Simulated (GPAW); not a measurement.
# zigzag Fe chain, bond 2.597 A: parallel, opposed and spinless runs

Aim: find out whether zigzag Fe chain, bond 2.597 A carries moments, and which collinear order costs least.

Program: GPAW 26.7.0. Level of theory: PBE; plane waves with GPAW's PAW setups, scalar-relativistic. Results are calculated unless marked as measured.

Most raw output is cut from this account.

### 1. The starting structure

The cell holds 2 atoms: 2 Fe. Cell: a = 12.000 Å, b = 12.000 Å, c = 3.116 Å, α = 90.0°, β = 90.0°, γ = 90.0°. model lattice. Vacuum lies along a and b. The structure's axis is c.

As a file:

```cif
data_structure
_symmetry_space_group_name_H-M 'P 1'
_symmetry_Int_Tables_number 1
_cell_length_a 12.0000
_cell_length_b 12.0000
_cell_length_c 3.1164
_cell_angle_alpha 90.000
_cell_angle_beta 90.000
_cell_angle_gamma 90.000
_cell_volume 448.76
loop_
_atom_site_label
_atom_site_type_symbol
_atom_site_fract_x
_atom_site_fract_y
_atom_site_fract_z
_atom_site_occupancy
Fe1 Fe 0.41343 0.50000 0.00000 1
Fe2 Fe 0.58657 0.50000 0.50000 1
```

### 2. Start 1: ferro ++

The parallel start comes first: it fits the smallest cell, keeps the most symmetry and shows whether parallel moments form.

File order1.py:

```python
import json
import numpy as np
from ase import Atoms
from ase.parallel import paropen, parprint
from gpaw import GPAW

atoms = Atoms(['Fe', 'Fe'],
    cell=[[12.0, 0.0, 0.0],
         [0.0, 12.0, 0.0],
         [0.0, 0.0, 3.1164]],
    scaled_positions=[[0.41343333, 0.5, 0.0],
         [0.58656667, 0.5, 0.5]],
    pbc=True,
    magmoms=[2.8, 2.8])
atoms.calc = GPAW(mode={'name': 'pw', 'ecut': 550},
    xc='PBE',
    kpts={'size': (1, 1, 10), 'gamma': True},
    occupations={'name': 'fermi-dirac', 'width': 0.05},
    convergence={'density': 1e-05, 'energy': 1e-05},
    maxiter=200,
    symmetry={'tolerance': 1e-4},
    txt='order1.txt')
e = atoms.get_potential_energy(force_consistent=True)
res = {'free_energy': e, 'energy_sigma0': atoms.get_potential_energy(), 'fermi_energy': atoms.calc.get_fermi_level()}
res['moments'] = atoms.get_magnetic_moments().tolist()
res['total'] = atoms.get_magnetic_moment()
parprint('site moments (muB):', np.round(res['moments'], 3))
parprint(f"total moment: {res['total']:.3f} muB")
parprint(f'free energy: {e:.6f} eV')
atoms.calc.write('order1.gpw')
with paropen('results.json', 'w') as f:
    json.dump(res, f)
```

Command:

```console
$ OMP_NUM_THREADS=1 python3 order1.py > order1.log
```

It took 49 s on 1 MPI rank of Intel Xeon 6975P-C (Granite Rapids), shared host; peak memory 0.41 GiB.

This step gave:

```
magnetization  : 6.803 μB
final state    : ferromagnetic
largest moment : 3.088 μB
```

After 19 cycles the largest moment stands at 3.09 μB.

### 3. Run 2 (antiferro +-)

Another pattern of signs weighs the neighbour shells otherwise.

order2.py is the script of step 2 with these lines changed:

```diff
@@ -13,3 +13,3 @@
     pbc=True,
-    magmoms=[2.8, 2.8])
+    magmoms=[2.8, -2.8])
 atoms.calc = GPAW(mode={'name': 'pw', 'ecut': 550},
@@ -21,3 +21,3 @@
     symmetry={'tolerance': 1e-4},
-    txt='order1.txt')
+    txt='order2.txt')
 e = atoms.get_potential_energy(force_consistent=True)
@@ -29,3 +29,3 @@
 parprint(f'free energy: {e:.6f} eV')
-atoms.calc.write('order1.gpw')
+atoms.calc.write('order2.gpw')
 with paropen('results.json', 'w') as f:
```

Command:

```console
$ OMP_NUM_THREADS=1 python3 order2.py > order2.log
```

Wall time 49 s (1 MPI rank); peak memory 0.4 GiB.

Numbers from this step:

```
magnetization  : 0 μB
final state    : antiferromagnetic
largest moment : 3.033 μB
```

It lies 413 meV a seeded atom over the first start, and its largest moment is 3.03 μB against 3.09 μB.

### 4. Order 3, typed as antiferro q=(0,0,1/2) +-+-

An opposed order shows whether the pairs that it reverses prefer unlike signs.

This order needs a doubled cell of 4 atoms. Its mesh is chosen so that both cells sample the same points.

File order3.py:

```python
import json
import numpy as np
from ase import Atoms
from ase.parallel import paropen, parprint
from gpaw import GPAW

atoms = Atoms(['Fe', 'Fe', 'Fe', 'Fe'],
    cell=[[12.0, 0.0, 0.0],
         [0.0, 12.0, 0.0],
         [0.0, 0.0, 6.2328]],
    scaled_positions=[[0.41343333, 0.5, 0.0],
         [0.41343333, 0.5, 0.5],
         [0.58656667, 0.5, 0.25],
         [0.58656667, 0.5, 0.75]],
    pbc=True,
    magmoms=[2.8, -2.8, 2.8, -2.8])
atoms.calc = GPAW(mode={'name': 'pw', 'ecut': 550},
    xc='PBE',
    kpts={'size': (1, 1, 5), 'gamma': True},
    occupations={'name': 'fermi-dirac', 'width': 0.05},
    convergence={'density': 1e-05, 'energy': 1e-05},
    maxiter=200,
    symmetry={'tolerance': 1e-4},
    txt='order3.txt')
e = atoms.get_potential_energy(force_consistent=True)
res = {'free_energy': e, 'energy_sigma0': atoms.get_potential_energy(), 'fermi_energy': atoms.calc.get_fermi_level()}
res['moments'] = atoms.get_magnetic_moments().tolist()
res['total'] = atoms.get_magnetic_moment()
parprint('site moments (muB):', np.round(res['moments'], 3))
parprint(f"total moment: {res['total']:.3f} muB")
parprint(f'free energy: {e:.6f} eV')
atoms.calc.write('order3.gpw')
with paropen('results.json', 'w') as f:
    json.dump(res, f)
```

Command:

```console
$ OMP_NUM_THREADS=1 python3 order3.py > order3.log
```

The job ended after 10 min (1 MPI rank; peak memory 0.71 GiB).

Spin moment in the augmentation sphere by atom:

```csv
atom,spin moment in the augmentation sphere (μB)
Fe1,3.05
Fe2,-3.05
Fe3,3.00
Fe4,-3.00
```

Numbers from this step:

```
magnetization : 0 μB
final state   : antiferromagnetic
```

It lies 244 meV a seeded atom over the first start, and its largest moment is 3.05 μB against 3.09 μB.

### 5. Start 4: no spin polarisation

This run holds no moments, which gives a state to set the others against.

File nospin.py:

```python
import json
import numpy as np
from ase import Atoms
from ase.parallel import paropen, parprint
from gpaw import GPAW

atoms = Atoms(['Fe', 'Fe'],
    cell=[[12.0, 0.0, 0.0],
         [0.0, 12.0, 0.0],
         [0.0, 0.0, 3.1164]],
    scaled_positions=[[0.41343333, 0.5, 0.0],
         [0.58656667, 0.5, 0.5]],
    pbc=True)
atoms.calc = GPAW(mode={'name': 'pw', 'ecut': 550},
    xc='PBE',
    kpts={'size': (1, 1, 10), 'gamma': True},
    occupations={'name': 'fermi-dirac', 'width': 0.05},
    convergence={'density': 1e-05, 'energy': 1e-05},
    maxiter=200,
    symmetry={'tolerance': 1e-4},
    txt='nospin.txt')
e = atoms.get_potential_energy(force_consistent=True)
res = {'free_energy': e, 'energy_sigma0': atoms.get_potential_energy(), 'fermi_energy': atoms.calc.get_fermi_level()}
parprint(f'free energy: {e:.6f} eV')
atoms.calc.write('nospin.gpw')
with paropen('results.json', 'w') as f:
    json.dump(res, f)
```

Command:

```console
$ OMP_NUM_THREADS=1 python3 nospin.py > nospin.log
```

Wall time 21 s (1 MPI rank); peak memory 0.3 GiB.

Read from the output:

| Item | Value |
| --- | --- |
| final state | non-magnetic (no spin polarisation) |

It lies 1726 meV a seeded atom over the first start.

### 6. The states side by side

These are free energies at a smearing of 0.05 eV, so its entropy term is in the differences. They are divided by the number of seeded atoms, so that cells of unlike size compare. Wavevectors q in the names are fractions of the reciprocal vectors of the first run's cell.

Orders:

| start | final state | typed order kept | energy over the lowest (meV a seeded atom) | largest site moment (μB) | net moment (μB a primitive cell) | mesh matched | CPU time (s) |
| --- | --- | --- | --- | --- | --- | --- | --- |
| ferro ++ | ferromagnetic | yes | 0 | 3.088 | 6.803 | yes | 48.58 |
| antiferro +- | antiferromagnetic | yes | 412.6 | 3.033 | 0 | yes | 48.61 |
| antiferro q=(0,0,1/2) +-+- | antiferromagnetic | yes | 243.7 | 3.051 | 1.76e-4 | yes | 622.9 |
| no spin polarisation | non-magnetic | - | 1726 | 0 | 0 | yes | 21 |

### 7. Results

```yaml
lowest_state_found: ferromagnetic (typed ferro ++)
largest_site_moment: 3.09 μB
next_state: antiferromagnetic, 244 meV a seeded atom higher
energy_gained_by_spin_polarisation: 1726 meV a seeded atom
```

The lowest state found is ferromagnetic, reached from the start ferro ++, with moments up to 3.09 μB. The next state costs 244 meV a seeded atom. Only 4 starts are shown; other collinear patterns, canted and longer-period orders are not.

[Logs and program files are shortened in this print: banners, set-up blocks, solver, clock and traceback lines can be left out without a mark of their own.]

[Logs are printed without paths, hosts, clocks, repeated set-up lines and the standing remarks that a program may print on its own settings, such as how far it seeks lower states.]

[Hosts, paths, dates, database ids (printed as entryN), source tags and the programs' standing remarks are cut or masked in the printed files.]

[Where a cell is said to come from a database of computed structures, the database is the Materials Project.]
